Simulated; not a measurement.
# How many bands does the GW gap of LaBi (honeycomb monolayer) need?

Wanted: a G0W0 gap for LaBi (honeycomb monolayer) that is converged in bands and cutoff, or an estimate of the limit.

Program: an electronic-structure code. Level of theory: G0W0 on PBE, plane waves, PAW. Results are calculated unless marked as measured.

Report form: the programs' logs are mostly left out.

## Step 1: Set-up

The cell holds 2 atoms: 1 La and 1 Bi. Its edges and angles: a = 5.405 Å, b = 5.405 Å, c = 23.200 Å, α = 90.0°, β = 90.0°, γ = 120.0°. Vacuum lies along c.

The structure was relaxed with PBE. The runs that relaxed it are not among those shown. Spin-orbit coupling is left out unless a step names it. The default PAW set here is soft_2. Its files were made with PBE. The Coulomb interaction is cut off across the vacuum.

## Step 2: 128 empty bands, screening to 21 eV

G0W0 replaces the xc potential by the self-energy, built once from these orbitals. Only a window of levels is corrected, while the sums run over the empty bands that the input names.

Input file input.yaml:

```yaml
crystal:
  lattice:
    - [5.4052815204, 0.0, 0.0]
    - [-2.7026407602, 4.6811111113, 0.0]
    - [0.0, 0.0, 23.2]
  atoms:
    - { symbol: La, position: [0.3333333333, 0.6666666667, 0.4995783289] }
    - { symbol: Bi, position: [0.6666666667, 0.3333333333, 0.5004216711] }
  periodic: [true, true, false]
kpoints:
  mp_grid: { grid: [3, 3, 1] }
hamiltonian:
  xc: pbe
scf:
  occupations: { method: fixed }
gw:
  n_empty_bands: 128
  ecut_chi: 21.0
  qp_bands: [v2, c2]
  qp_kpoints: band_edges
  screening: { model: contour_deformation }
```

The run is started by

```bash
$ dft run input.yaml --threads 4 --pin off --max-ram 13824MiB --backend cpu --events-out ev --progress --plain --runs-dir out
```

Wall time 13 s (4 threads of Arm Neoverse V1, shared host); peak memory 1.3 GiB.

This step gave:

```yaml
bands_summed: 141
plane_waves_in_the_screening_matrix: 125
q_points_in_the_mesh: 9
g0w0_gap_on_the_mesh: 2.551 eV
k_of_the_valence_top: 0.3333, 0.3333, 0
k_of_the_conduction_bottom: 0, 0, 0
starting_gap_on_the_mesh: 1.284 eV
z_at_the_valence_top: 0.7176
z_at_the_conduction_bottom: 0.7029
least_direct_g0w0_gap_on_the_computed_points: 2.776 eV
```

The gap on the mesh goes from 1.28 eV to 2.55 eV, a correction of +1.27 eV. Between the two edge states, bare exchange in place of the xc potential would open the gap by 6.33 eV, and correlation takes back 5.06 eV.

## Step 3: 362 empty bands, screening to 42 eV

Another rung: the empty bands reach about as high as the screening cutoff, so the two stay in balance.

Edit input.yaml of step 2 so:

```diff
@@ -16,4 +16,4 @@
 gw:
-  n_empty_bands: 128
-  ecut_chi: 21.0
+  n_empty_bands: 362
+  ecut_chi: 42.0
   qp_bands: [v2, c2]
```

The job ended after 62 s (4 threads; peak memory 3.5 GiB).

Numbers from this step:

```yaml
bands_summed: 375
plane_waves_in_the_screening_matrix: 355
q_points_in_the_mesh: 9
g0w0_gap_on_the_mesh: 2.627 eV
k_of_the_valence_top: 0.3333, 0.3333, 0
k_of_the_conduction_bottom: 0, 0, 0
starting_gap_on_the_mesh: 1.284 eV
z_at_the_valence_top: 0.7112
z_at_the_conduction_bottom: 0.6985
least_direct_g0w0_gap_on_the_computed_points: 2.816 eV
```

Against the run with 3×3×1 mesh, 128 empty bands, screening to 21 eV, the gap moves by +0.08 eV.

## Step 4: 780 empty bands, screening to 70 eV

Edit input.yaml of step 3 so:

```diff
@@ -15,5 +15,6 @@
   occupations: { method: fixed }
+  convergence: { dr2_threshold: 1.0e-10 }
 gw:
-  n_empty_bands: 362
-  ecut_chi: 42.0
+  n_empty_bands: 780
+  ecut_chi: 70.0
   qp_bands: [v2, c2]
```

The job ended after 5 min (4 threads; peak memory 8.5 GiB).

Numbers from this step:

```yaml
bands_summed: 793
plane_waves_in_the_screening_matrix: 799
g0w0_gap_on_the_mesh: 2.703 eV
k_of_the_valence_top: 0.3333, 0.3333, 0
k_of_the_conduction_bottom: 0, 0, 0
starting_gap_on_the_mesh: 1.284 eV
least_direct_g0w0_gap_on_the_computed_points: 2.853 eV
```

Against the run with 3×3×1 mesh, 362 empty bands, screening to 42 eV, the gap moves by +0.08 eV.

## Step 5: 1434 empty bands, screening to 105 eV

Edit input.yaml of step 4 so:

```diff
@@ -15,6 +15,5 @@
   occupations: { method: fixed }
-  convergence: { dr2_threshold: 1.0e-10 }
 gw:
-  n_empty_bands: 780
-  ecut_chi: 70.0
+  n_empty_bands: 1434
+  ecut_chi: 105.0
   qp_bands: [v2, c2]
```

Elapsed: 14 min, on 4 threads; peak memory 7.4 GiB.

Numbers from this step:

| Quantity | Value |
| --- | --- |
| bands summed | 1447 |
| plane waves in the screening matrix | 1449 |
| G0W0 gap on the mesh | 2.753 eV |
| k of the valence top | 0.3333, 0.3333, 0 |
| k of the conduction bottom | 0, 0, 0 |
| starting gap on the mesh | 1.284 eV |
| least direct G0W0 gap on the computed points | 2.878 eV |

Against the run with 3×3×1 mesh, 780 empty bands, screening to 70 eV, the gap moves by +0.05 eV.

## Step 6: Changing the k mesh: 6×6×1 mesh, 362 empty bands, screening to 42 eV

A second mesh at equal bands and cutoff isolates the sampling error. Bands and cutoff differ from the step before, so it is read against an earlier run that matches them.

Edit input.yaml of step 5 so:

```diff
@@ -10,3 +10,3 @@
 kpoints:
-  mp_grid: { grid: [3, 3, 1] }
+  mp_grid: { grid: [6, 6, 1] }
 hamiltonian:
@@ -16,4 +16,4 @@
 gw:
-  n_empty_bands: 1434
-  ecut_chi: 105.0
+  n_empty_bands: 362
+  ecut_chi: 42.0
   qp_bands: [v2, c2]
```

Elapsed: 3.4 min, on 4 threads; peak memory 4.8 GiB.

This step gave:

- bands summed: 375
- plane waves in the screening matrix: 355
- G0W0 gap on the mesh: 2.277 eV
- k of the valence top: 0, -0.5, 0
- k of the conduction bottom: 0, 0, 0
- starting gap on the mesh: 1.267 eV
- least direct G0W0 gap on the computed points: 2.789 eV

Against the run with 3×3×1 mesh, 362 empty bands, screening to 42 eV, the gap moves by −0.35 eV. A band edge is found at another k point on this mesh.

## Step 7: Side by side

Times are wall times on 4 threads of Arm Neoverse V1, shared host, good to a factor of about two.

| mesh | files | frequency | bands summed | cutoff (eV) | start (eV) | G0W0 (eV) | time | host memory (GiB) |
| --- | --- | --- | --- | --- | --- | --- | --- | --- |
| 3×3×1 | default PAW | contour deformation | 141 | 21 | 1.284 | 2.551 | 13 s | 1.3 |
| 3×3×1 | default PAW | contour deformation | 375 | 42 | 1.284 | 2.627 | 62 s | 3.5 |
| 3×3×1 | default PAW | contour deformation | 793 | 70 | 1.284 | 2.703 | 5 min | 8.5 |
| 3×3×1 | default PAW | contour deformation | 1447 | 105 | 1.284 | 2.753 | 14 min | 7.4 |
| 6×6×1 | default PAW | contour deformation | 375 | 42 | 1.267 | 2.277 | 3.4 min | 4.8 |

The parts of the quasiparticle energy at the two band edges (eV; QP = start + Σx + Σc − Vxc):

```
       run               edge  start      Σx     Σc     Vxc     Z     QP
 141 bands        valence top  -4.02  -13.57   1.31  -12.02  0.72  -4.26
 141 bands  conduction bottom  -2.74   -5.38  -3.76  -10.16  0.70  -1.71
 375 bands        valence top  -4.02  -13.57   1.06  -12.02  0.71  -4.51
 375 bands  conduction bottom  -2.74   -5.38  -3.93  -10.16  0.70  -1.88
 793 bands        valence top  -4.02  -13.57   0.88  -12.02  0.71  -4.69
 793 bands  conduction bottom  -2.74   -5.38  -4.03  -10.16  0.70  -1.99
1447 bands        valence top  -4.02  -13.57   0.77  -12.02  0.71  -4.80
1447 bands  conduction bottom  -2.74   -5.38  -4.09  -10.16  0.70  -2.05
```

## Step 8: Outcome

| Property | Result |
| --- | --- |
| 141 bands, 21 eV | 2.551 eV |
| 375 bands, 42 eV | 2.627 eV |
| 793 bands, 70 eV | 2.703 eV |
| 1447 bands, 105 eV | 2.753 eV |
| estimated limit in bands and cutoff | 2.81 eV |
| mesh and start | 3×3×1, PBE |

In words: A line in one over the bands through the two highest rungs gives 2.81 eV, +0.06 eV from the top rung; the pair below gives 2.77 eV, so the estimate is still climbing. The rungs stand 0.26 eV (141 bands), 0.19 eV (375 bands), 0.11 eV (793 bands) and 0.06 eV (1447 bands) from it. From 141 to 1447 bands the gap moves by +0.20 eV while the time grows 66-fold. Σc changes by −0.54 eV at the valence top and −0.33 eV at the conduction bottom, so the levels themselves move more than the gap between them. On the 6×6×1 mesh in place of 3×3×1 the gap differs by −0.35 eV, of which −0.02 eV is already in the start. The cheapest rung within 0.1 eV of this estimate is that with 1447 bands (14 min). Where an edge is built on 6p states of lead, bismuth or thallium, scalar-relativistic gaps usually stand too wide, by a few tenths to over one eV. Empty 4f levels lie among the conduction bands. Their place in the start is unsure; it enters the screening, and the edge itself where they lie low. The mesh in the plane is coarse for a sheet; gap and any exciton binding can still move on denser ones. The many-body steps are scalar-relativistic: spin-orbit coupling is not in them.

[Paths, hosts, dates, memory and timing lines, banners, echoed tables and standing remarks are left out of the program output.]

[Logs are printed without paths, hosts, clocks, repeated set-up lines and the standing remarks that a program may print on its own settings, such as how far it seeks lower states.]

[Runs of the session that timed out or met a known fault of the program may be left out.]

[Cells called generated may have been cut or substituted from an entry of the Crystallography Open Database or the Materials Project.]

[Hosts, paths, dates, database ids (printed as entryN), source tags and the programs' standing remarks are cut or masked in the printed files.]
